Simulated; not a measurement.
# Simulated STM of Cu(511), part 2 of 2

Aim: Tersoff-Hamann images and vacuum spectra of Cu(511).

Plane-wave DFT, PBE-D3(BJ), built-in PAW (the session's first sound run).

So far, work function, upper face (eV): step 2 (relaxation) 4.51; step 3 (band densities for the images) 4.51.

## 4. Another functional: hamiltonian.xc = "rpbe"

This step: plane-wave DFT, RPBE, built-in PAW; Tersoff-Hamann images, but for the change named below.

The geometry is kept and the functional is RPBE; other changes against the main runs: but for the change named below files and no dispersion term, which doesn't act on the electrons.

File input.yaml:

```yaml
crystal:
  lattice:
    - [2.55265548, 0.0, 0.0]
    - [-1.27632774, 6.63199348, 0.0]
    - [0.0, 0.0, 23.9474482392]
  atoms:
    - { symbol: Cu, position: [0.555555555, 0.11111111, 0.3549438719] }
    - { symbol: Cu, position: [0.74074074, 0.48148148, 0.3839550975] }
    - { symbol: Cu, position: [0.925925925, 0.85185185, 0.4129663231] }
    - { symbol: Cu, position: [0.111201468, 0.222328724, 0.4392960094] }
    - { symbol: Cu, position: [0.2968414535, 0.594064751, 0.4682821458] }
    - { symbol: Cu, position: [0.4828193309, 0.9664832651, 0.4985126157] }
    - { symbol: Cu, position: [0.665091559, 0.3314726817, 0.5257261815] }
    - { symbol: Cu, position: [0.8512608699, 0.7042359511, 0.553375129] }
    - { symbol: Cu, position: [0.0398108905, 0.0812919155, 0.5858361873] }
    - { symbol: Cu, position: [0.2227970662, 0.4472979226, 0.6098077037] }
    - { symbol: Cu, position: [0.4059887958, 0.8137928278, 0.6357569765] }
kpoints:
  mp_grid: { grid: [24, 10, 1] }
hamiltonian:
  xc: rpbe
scf:
  occupations: { method: fermi_dirac, width: 0.05 }
  convergence: { dr2_threshold: 1.0e-09 }
  n_extra_bands: 23
efield:
  axis: 3
  dipole_correction: true
  ramp_position: 0.97
  ramp_width: 0.06
output:
  band_densities: [{ e_range: [-0.7, 0] }, { e_range: [0, 0.7] }]
  write_potential: true
  write_density: true
  volumetric_format: npy
```

The run is started by

```bash
dft run input.yaml --threads 4 --pin off --max-ram 12288MiB --backend cpu --events-out ev --progress --plain --runs-dir out
```

Wall time 6.9 min (4 threads of Arm Neoverse V1, shared host); peak memory 5.8 GiB.

This step gave:

```
energy at zero smearing        : -72931.0004 eV
work function, upper face      : 4.338 eV
work function, lower face      : 4.274 eV
dipole along the normal        : -0.005934 e·Å
decay constant at -0.7 V       : 1.118 Å⁻¹
decay constant at +0.7 V       : 1.094 Å⁻¹
step between the vacuum levels : 0.06342 eV
```

Tip height over the top atom over a1 and a2. Constant current at the density 4.336e-05 e/Å^3, sample bias -0.7 V.

Ten even steps from '_' (3.17 Å) to '@' (3.72 Å):
```
%%%%%%%%%%%%%%%%%%%%%%%%%%%%%%%%%%%%
@@@@@@@@@@@@@@@@@@@@@@@@@@@@@@@@@@@@
@@@@@@@@@@@@@@@@@@@@@@@@@@@@@@@@@@@@
@@@@@@@@@@@@@@@@@@@@@@@@@@@@@@@@@@@@
@@@@@@@@@@@@@@@@@@@@@@@@@@@@@@@@@@@@
@@@@@@@@@@@@@@@@@@@@@@@@@@@@@@@@@@@@
%%%%%%%%%%%%%%%%%%%%%%%%%%%%%%%%%%%%
####################################
************************************
++++++++++++++++++++++++++++++++++++
======================--------------
::::::::::::::::::::::::::::::::::::
....................................
____________________________________
____________________________________
____________________________________
____________________________________
____________________________________
....................................
::::::::::::::::::::::::::::::::::::
------------------------------------
++++++++++++++++++++++++++++++++++++
************************************
####################################
```
Columns: a1 from 0 to 0.944; rows upwards: a2 from 0 to 0.958.

Tip height over the top atom over a1 and a2. Constant current at the density 5.644e-05 e/Å^3, sample bias +0.7 V.

Values in Å, 12 rows by 16 columns, each cell a mean:
```
3.64 3.64 3.64 3.64 3.64 3.64 3.64 3.64 3.64 3.64 3.64 3.64 3.64 3.64 3.64 3.64
3.71 3.71 3.71 3.71 3.71 3.71 3.71 3.71 3.71 3.71 3.71 3.71 3.71 3.71 3.71 3.71
3.71 3.71 3.71 3.71 3.71 3.71 3.71 3.71 3.71 3.71 3.71 3.71 3.71 3.71 3.71 3.71
3.66 3.66 3.66 3.66 3.66 3.66 3.66 3.66 3.66 3.66 3.66 3.66 3.66 3.65 3.65 3.66
3.56 3.56 3.56 3.56 3.56 3.56 3.56 3.56 3.56 3.56 3.56 3.56 3.56 3.56 3.56 3.56
3.43 3.43 3.44 3.44 3.44 3.44 3.44 3.44 3.43 3.43 3.43 3.43 3.43 3.43 3.43 3.43
3.31 3.31 3.31 3.31 3.31 3.31 3.31 3.31 3.31 3.31 3.31 3.31 3.31 3.31 3.31 3.31
3.20 3.20 3.20 3.20 3.20 3.20 3.20 3.20 3.20 3.20 3.20 3.20 3.20 3.20 3.20 3.20
3.15 3.15 3.15 3.15 3.15 3.15 3.15 3.15 3.15 3.14 3.15 3.14 3.14 3.15 3.15 3.15
3.20 3.20 3.20 3.20 3.20 3.20 3.20 3.20 3.20 3.20 3.20 3.20 3.20 3.20 3.20 3.20
3.34 3.34 3.34 3.34 3.35 3.35 3.35 3.35 3.35 3.35 3.35 3.35 3.35 3.35 3.34 3.34
3.51 3.51 3.51 3.51 3.51 3.51 3.51 3.51 3.51 3.51 3.51 3.51 3.51 3.51 3.51 3.51
```
Columns: a1 from 0 to 0.944; rows upwards: a2 from 0 to 0.958.

The work function comes to 4.34 eV, -0.17 eV from the first level.

## 5. Another functional: hamiltonian.xc = "r2scan"

This step: plane-wave DFT, r2SCAN, built-in PAW; Tersoff-Hamann images, but for the change named below.

The geometry is kept and the functional is r2SCAN; other changes against the main runs: but for the change named below files, cutoff 420 → 500 and no dispersion term, which doesn't act on the electrons.

Changes to input.yaml since step 4:

```diff
@@ -20,3 +20,3 @@
 hamiltonian:
-  xc: rpbe
+  xc: r2scan
 scf:
```

Run time: 17 min. Hardware: 4 threads; peak memory 7.9 GiB; 66 min of CPU time.

Numbers from this step:

```
energy at zero smearing        : -72939.6599 eV
work function, upper face      : 4.511 eV
work function, lower face      : 4.439 eV
dipole along the normal        : -0.006684 e·Å
decay constant at -0.7 V       : 1.170 Å⁻¹
decay constant at +0.7 V       : 1.145 Å⁻¹
step between the vacuum levels : 0.07144 eV
```

Tip height over the top atom over a1 and a2. Constant current at the density 3.364e-05 e/Å^3, sample bias -0.7 V.

Ten even steps from '_' (3.20 Å) to '@' (3.70 Å):
```
%%%%%%%%%%%%%%%%%%%%%%%%%%%%%%%%%%%%%%%%
@@@@@@@@@@@@@@@@@@@@@@@@@@@@@@@@@@@@@@@@
@@@@@@@@@@@@@@@@@@@@@@@@@@@@@@@@@@@@@@@@
@@@@@@@@@@@@@@@@@@@@@@@@@@@@@@@@@@@@@@@@
@@@@@@@@@@@@@@@@@@@@@@@@@@@@@@@@@@@@@@@@
@@@@@@@@@@@@@@@@@@@@@@@@@@@@@@@@@@@@@@@@
%%%%%%%%%%%%%%%%%%%%%%%%%%%%%%%%%%%%%%%%
########################################
****************************************
++++++++++++++++++++++++++++++++++++++++
========================================
----------------------------------------
::::::::::::::::::::::::::::::::::::::::
........................................
________________________________________
________________________________________
________________________________________
________________________________________
________________________________________
........................................
::::::::::::::::::::::::::::::::::::::::
========================================
++++++++++++++++++++++++++++++++++++++++
****************************************
########################################
```
Columns: a1 from 0 to 0.95; rows upwards: a2 from 0 to 0.96.

Tip height over the top atom over a1 and a2. Constant current at the density 4.294e-05 e/Å^3, sample bias +0.7 V.

Values in Å, 12 rows by 16 columns, each cell a mean:
```
3.63 3.63 3.63 3.63 3.63 3.63 3.63 3.63 3.63 3.63 3.63 3.63 3.63 3.63 3.63 3.63
3.69 3.69 3.69 3.69 3.69 3.69 3.69 3.69 3.69 3.69 3.69 3.69 3.69 3.69 3.69 3.69
3.69 3.69 3.69 3.69 3.69 3.69 3.69 3.69 3.69 3.69 3.69 3.69 3.69 3.69 3.69 3.69
3.64 3.64 3.64 3.64 3.64 3.64 3.64 3.64 3.64 3.64 3.64 3.64 3.64 3.64 3.64 3.64
3.55 3.55 3.55 3.55 3.55 3.55 3.55 3.55 3.55 3.55 3.55 3.55 3.55 3.55 3.55 3.55
3.43 3.43 3.43 3.43 3.43 3.43 3.43 3.43 3.43 3.43 3.43 3.43 3.43 3.43 3.43 3.43
3.32 3.32 3.32 3.32 3.32 3.32 3.32 3.32 3.32 3.32 3.32 3.32 3.32 3.32 3.32 3.32
3.23 3.23 3.23 3.23 3.23 3.23 3.23 3.23 3.23 3.23 3.23 3.23 3.23 3.23 3.23 3.23
3.19 3.19 3.19 3.19 3.19 3.19 3.19 3.19 3.19 3.19 3.19 3.19 3.19 3.19 3.19 3.19
3.24 3.24 3.24 3.24 3.24 3.24 3.24 3.24 3.24 3.24 3.24 3.24 3.24 3.24 3.24 3.24
3.37 3.37 3.37 3.37 3.37 3.37 3.37 3.37 3.37 3.37 3.37 3.37 3.37 3.37 3.37 3.37
3.52 3.52 3.52 3.52 3.52 3.52 3.52 3.52 3.52 3.52 3.52 3.52 3.52 3.52 3.52 3.52
```
Columns: a1 from 0 to 0.95; rows upwards: a2 from 0 to 0.96.

The work function comes to 4.51 eV, +0.00 eV from the first level.

## 6. A changed input

This step: plane-wave DFT, PBE-D3(BJ), built-in PAW; Tersoff-Hamann images.

A run with a changed input: it repeats the earlier run that gave the images with kpoints.mp_grid.grid from [24, 10, 1] to [6, 3, 1]; its output block differs too.

Changes to input.yaml since step 5:

```diff
@@ -18,5 +18,6 @@
 kpoints:
-  mp_grid: { grid: [24, 10, 1] }
+  mp_grid: { grid: [6, 3, 1] }
 hamiltonian:
-  xc: r2scan
+  xc: pbe
+  dispersion: d3bj
 scf:
```

Elapsed: 34 s, on 4 threads; peak memory 1.4 GiB; 2.2 min of CPU time.

| quantity | this run | earlier run | difference |
| --- | --- | --- | --- |
| work function, upper face (eV) | 4.477 | 4.511 | -0.034 |
| work function, lower face (eV) | 4.408 | 4.447 | -0.039 |
| dipole along the normal (e·Å) | -0.006407 | -0.005912 | -4.9e-4 |
| decay constant at -0.7 V (Å⁻¹) | 1.149 | 1.147 | 0.0026 |
| corrugation at -0.7 V, setpoint from 3.5 Å (Å) | 0.5831 | 0.5479 | 0.035 |
| decay constant at +0.7 V (Å⁻¹) | 1.116 | 1.123 | -0.0070 |
| corrugation at +0.7 V, setpoint from 3.5 Å (Å) | 0.5438 | 0.5808 | -0.037 |

What moves beyond 0.01 in its unit (for the dipole 0.5 % and 5e-5 e·Å, for corrugations under 0.1 Å a tenth of their size): dipole along the normal (-0.000495 e·Å), work function, lower face (-0.0389 eV), corrugation at +0.7 V, setpoint from 3.5 Å (-0.037 Å), corrugation at -0.7 V, setpoint from 3.5 Å (+0.0352 Å) and work function, upper face (-0.0336 eV).

The change shows in the results, which are not taken further.

## 7. Varying the input: scf.n_extra_bands = 4

Another changed input: it repeats the earlier run that gave the images with scf.n_extra_bands from 23 to 4; its output block differs too.

Changes to input.yaml since step 6:

```diff
@@ -18,3 +18,3 @@
 kpoints:
-  mp_grid: { grid: [6, 3, 1] }
+  mp_grid: { grid: [24, 10, 1] }
 hamiltonian:
@@ -25,3 +25,3 @@
   convergence: { dr2_threshold: 1.0e-09 }
-  n_extra_bands: 23
+  n_extra_bands: 4
 efield:
```

It took 15 min on 4 threads; peak memory 5.5 GiB.

This step gave:

| Item | Value |
| --- | --- |
| energy at zero smearing | -72878.1142 eV |
| work function, lower face | 4.447 eV |
| dipole along the normal | -0.005916 e·Å |
| decay constant at -0.7 V | 1.147 Å⁻¹ |
| decay constant at +0.7 V | 1.123 Å⁻¹ |
| step between the vacuum levels | 0.06323 eV |

Tip height over the top atom over a1 and a2. Constant current at the density 3.711e-05 e/Å^3, sample bias -0.7 V.

Values in Å, 12 rows by 16 columns, each cell a mean:
```
3.66 3.66 3.67 3.67 3.67 3.67 3.67 3.67 3.67 3.67 3.67 3.67 3.67 3.67 3.66 3.66
3.71 3.71 3.71 3.71 3.71 3.71 3.71 3.71 3.71 3.71 3.71 3.71 3.71 3.71 3.71 3.71
3.69 3.69 3.69 3.69 3.70 3.70 3.70 3.70 3.70 3.69 3.69 3.69 3.69 3.69 3.69 3.69
3.61 3.62 3.62 3.62 3.62 3.62 3.62 3.62 3.62 3.62 3.61 3.61 3.61 3.61 3.61 3.61
3.49 3.50 3.50 3.50 3.50 3.50 3.50 3.50 3.50 3.49 3.49 3.49 3.49 3.49 3.49 3.49
3.36 3.36 3.36 3.36 3.36 3.36 3.36 3.36 3.36 3.36 3.36 3.35 3.35 3.35 3.36 3.36
3.25 3.25 3.25 3.25 3.25 3.25 3.25 3.25 3.24 3.24 3.24 3.24 3.24 3.24 3.24 3.24
3.18 3.18 3.18 3.18 3.18 3.18 3.18 3.18 3.18 3.18 3.18 3.18 3.18 3.18 3.18 3.18
3.19 3.19 3.19 3.19 3.19 3.19 3.19 3.19 3.19 3.19 3.18 3.19 3.19 3.19 3.19 3.19
3.28 3.28 3.28 3.27 3.27 3.27 3.27 3.27 3.27 3.27 3.27 3.27 3.28 3.28 3.28 3.28
3.42 3.42 3.42 3.42 3.42 3.42 3.42 3.42 3.42 3.42 3.42 3.42 3.42 3.42 3.42 3.42
3.56 3.56 3.56 3.56 3.56 3.57 3.57 3.57 3.57 3.57 3.57 3.56 3.56 3.56 3.56 3.56
```
Columns: a1 from 0 to 0.944; rows upwards: a2 from 0 to 0.958.

Tip height over the top atom over a1 and a2. Constant current at the density 4.883e-05 e/Å^3, sample bias +0.7 V.

Values in Å, 12 rows by 16 columns, each cell a mean:
```
3.64 3.64 3.64 3.64 3.64 3.64 3.64 3.64 3.64 3.64 3.64 3.64 3.64 3.64 3.64 3.64
3.70 3.71 3.71 3.71 3.71 3.71 3.71 3.71 3.71 3.71 3.71 3.71 3.71 3.70 3.70 3.70
3.71 3.71 3.71 3.71 3.71 3.71 3.71 3.71 3.71 3.71 3.71 3.71 3.71 3.71 3.71 3.71
3.65 3.65 3.66 3.66 3.66 3.66 3.66 3.66 3.66 3.66 3.65 3.65 3.65 3.65 3.65 3.65
3.56 3.56 3.56 3.56 3.56 3.56 3.56 3.56 3.56 3.56 3.55 3.55 3.55 3.55 3.55 3.55
3.43 3.43 3.43 3.43 3.43 3.43 3.43 3.43 3.43 3.43 3.43 3.43 3.43 3.43 3.43 3.43
3.31 3.31 3.31 3.31 3.31 3.31 3.31 3.31 3.30 3.30 3.30 3.30 3.30 3.30 3.30 3.31
3.20 3.20 3.20 3.20 3.20 3.20 3.20 3.20 3.20 3.20 3.20 3.20 3.20 3.20 3.20 3.20
3.14 3.14 3.15 3.14 3.14 3.14 3.14 3.14 3.14 3.14 3.14 3.14 3.14 3.14 3.14 3.14
3.20 3.20 3.20 3.20 3.20 3.20 3.20 3.20 3.20 3.20 3.20 3.20 3.20 3.20 3.20 3.20
3.35 3.35 3.35 3.35 3.35 3.35 3.35 3.35 3.35 3.35 3.35 3.35 3.35 3.35 3.35 3.35
3.51 3.51 3.51 3.51 3.52 3.52 3.52 3.52 3.52 3.52 3.52 3.52 3.52 3.52 3.51 3.51
```
Columns: a1 from 0 to 0.944; rows upwards: a2 from 0 to 0.958.

| quantity | this run | earlier run | difference |
| --- | --- | --- | --- |
| work function, upper face (eV) | 4.511 | 4.511 | 2.1e-5 |
| work function, lower face (eV) | 4.447 | 4.447 | -2.0e-5 |
| dipole along the normal (e·Å) | -0.005916 | -0.005912 | -3.8e-6 |
| decay constant at -0.7 V (Å⁻¹) | 1.147 | 1.147 | 4.9e-7 |
| corrugation at -0.7 V, setpoint from 3.5 Å (Å) | 0.5479 | 0.5479 | -7.0e-7 |
| decay constant at +0.7 V (Å⁻¹) | 1.123 | 1.123 | -2.2e-6 |
| corrugation at +0.7 V, setpoint from 3.5 Å (Å) | 0.5808 | 0.5808 | 1.9e-6 |

Nothing in the table moves by 0.01 in its unit (for the dipole 0.5 % and 5e-5 e·Å).

## 8. Results

```json
{
 "work function": "4.51 eV",
 "filled states, sample bias -0.2 V, setpoint the mean density at 3.5 Å": "corrugation 0.53 Å, highest over Cu",
 "filled states, sample bias -0.7 V, setpoint the mean density at 3.5 Å": "corrugation 0.55 Å, highest over Cu",
 "filled states, sample bias -1.5 V, setpoint the mean density at 3.5 Å": "corrugation 0.58 Å, highest over Cu",
 "empty states, sample bias +0.2 V, setpoint the mean density at 3.5 Å": "corrugation 0.50 Å, highest over Cu",
 "empty states, sample bias +0.7 V, setpoint the mean density at 3.5 Å": "corrugation 0.58 Å, highest over Cu",
 "empty states, sample bias +1.5 V, setpoint the mean density at 3.5 Å": "corrugation 0.72 Å, highest over Cu"
}
```

The bright spots lie over Cu in the filled states and over Cu in the empty states, with corrugations from 0.50 to 0.72 Å. Between 3 and 5 Å the density falls as exp(−2κz) with κ from 1.00 to 1.18 Å⁻¹, so the current drops by a factor of 7.3 to 11 per ångström. On this stepped face the corrugation is mostly the profile of the step. The Tersoff-Hamann model takes an s-wave tip and leaves out forces between tip and sample. The in-plane cell was held at the value typed in, not relaxed.

[Logs are printed without paths, hosts, clocks, repeated set-up lines and the standing remarks that a program may print on its own settings, such as how far it seeks lower states.]

[Hosts, paths, dates, database ids (printed as entryN), source tags and the programs' standing remarks are cut or masked in the printed files.]
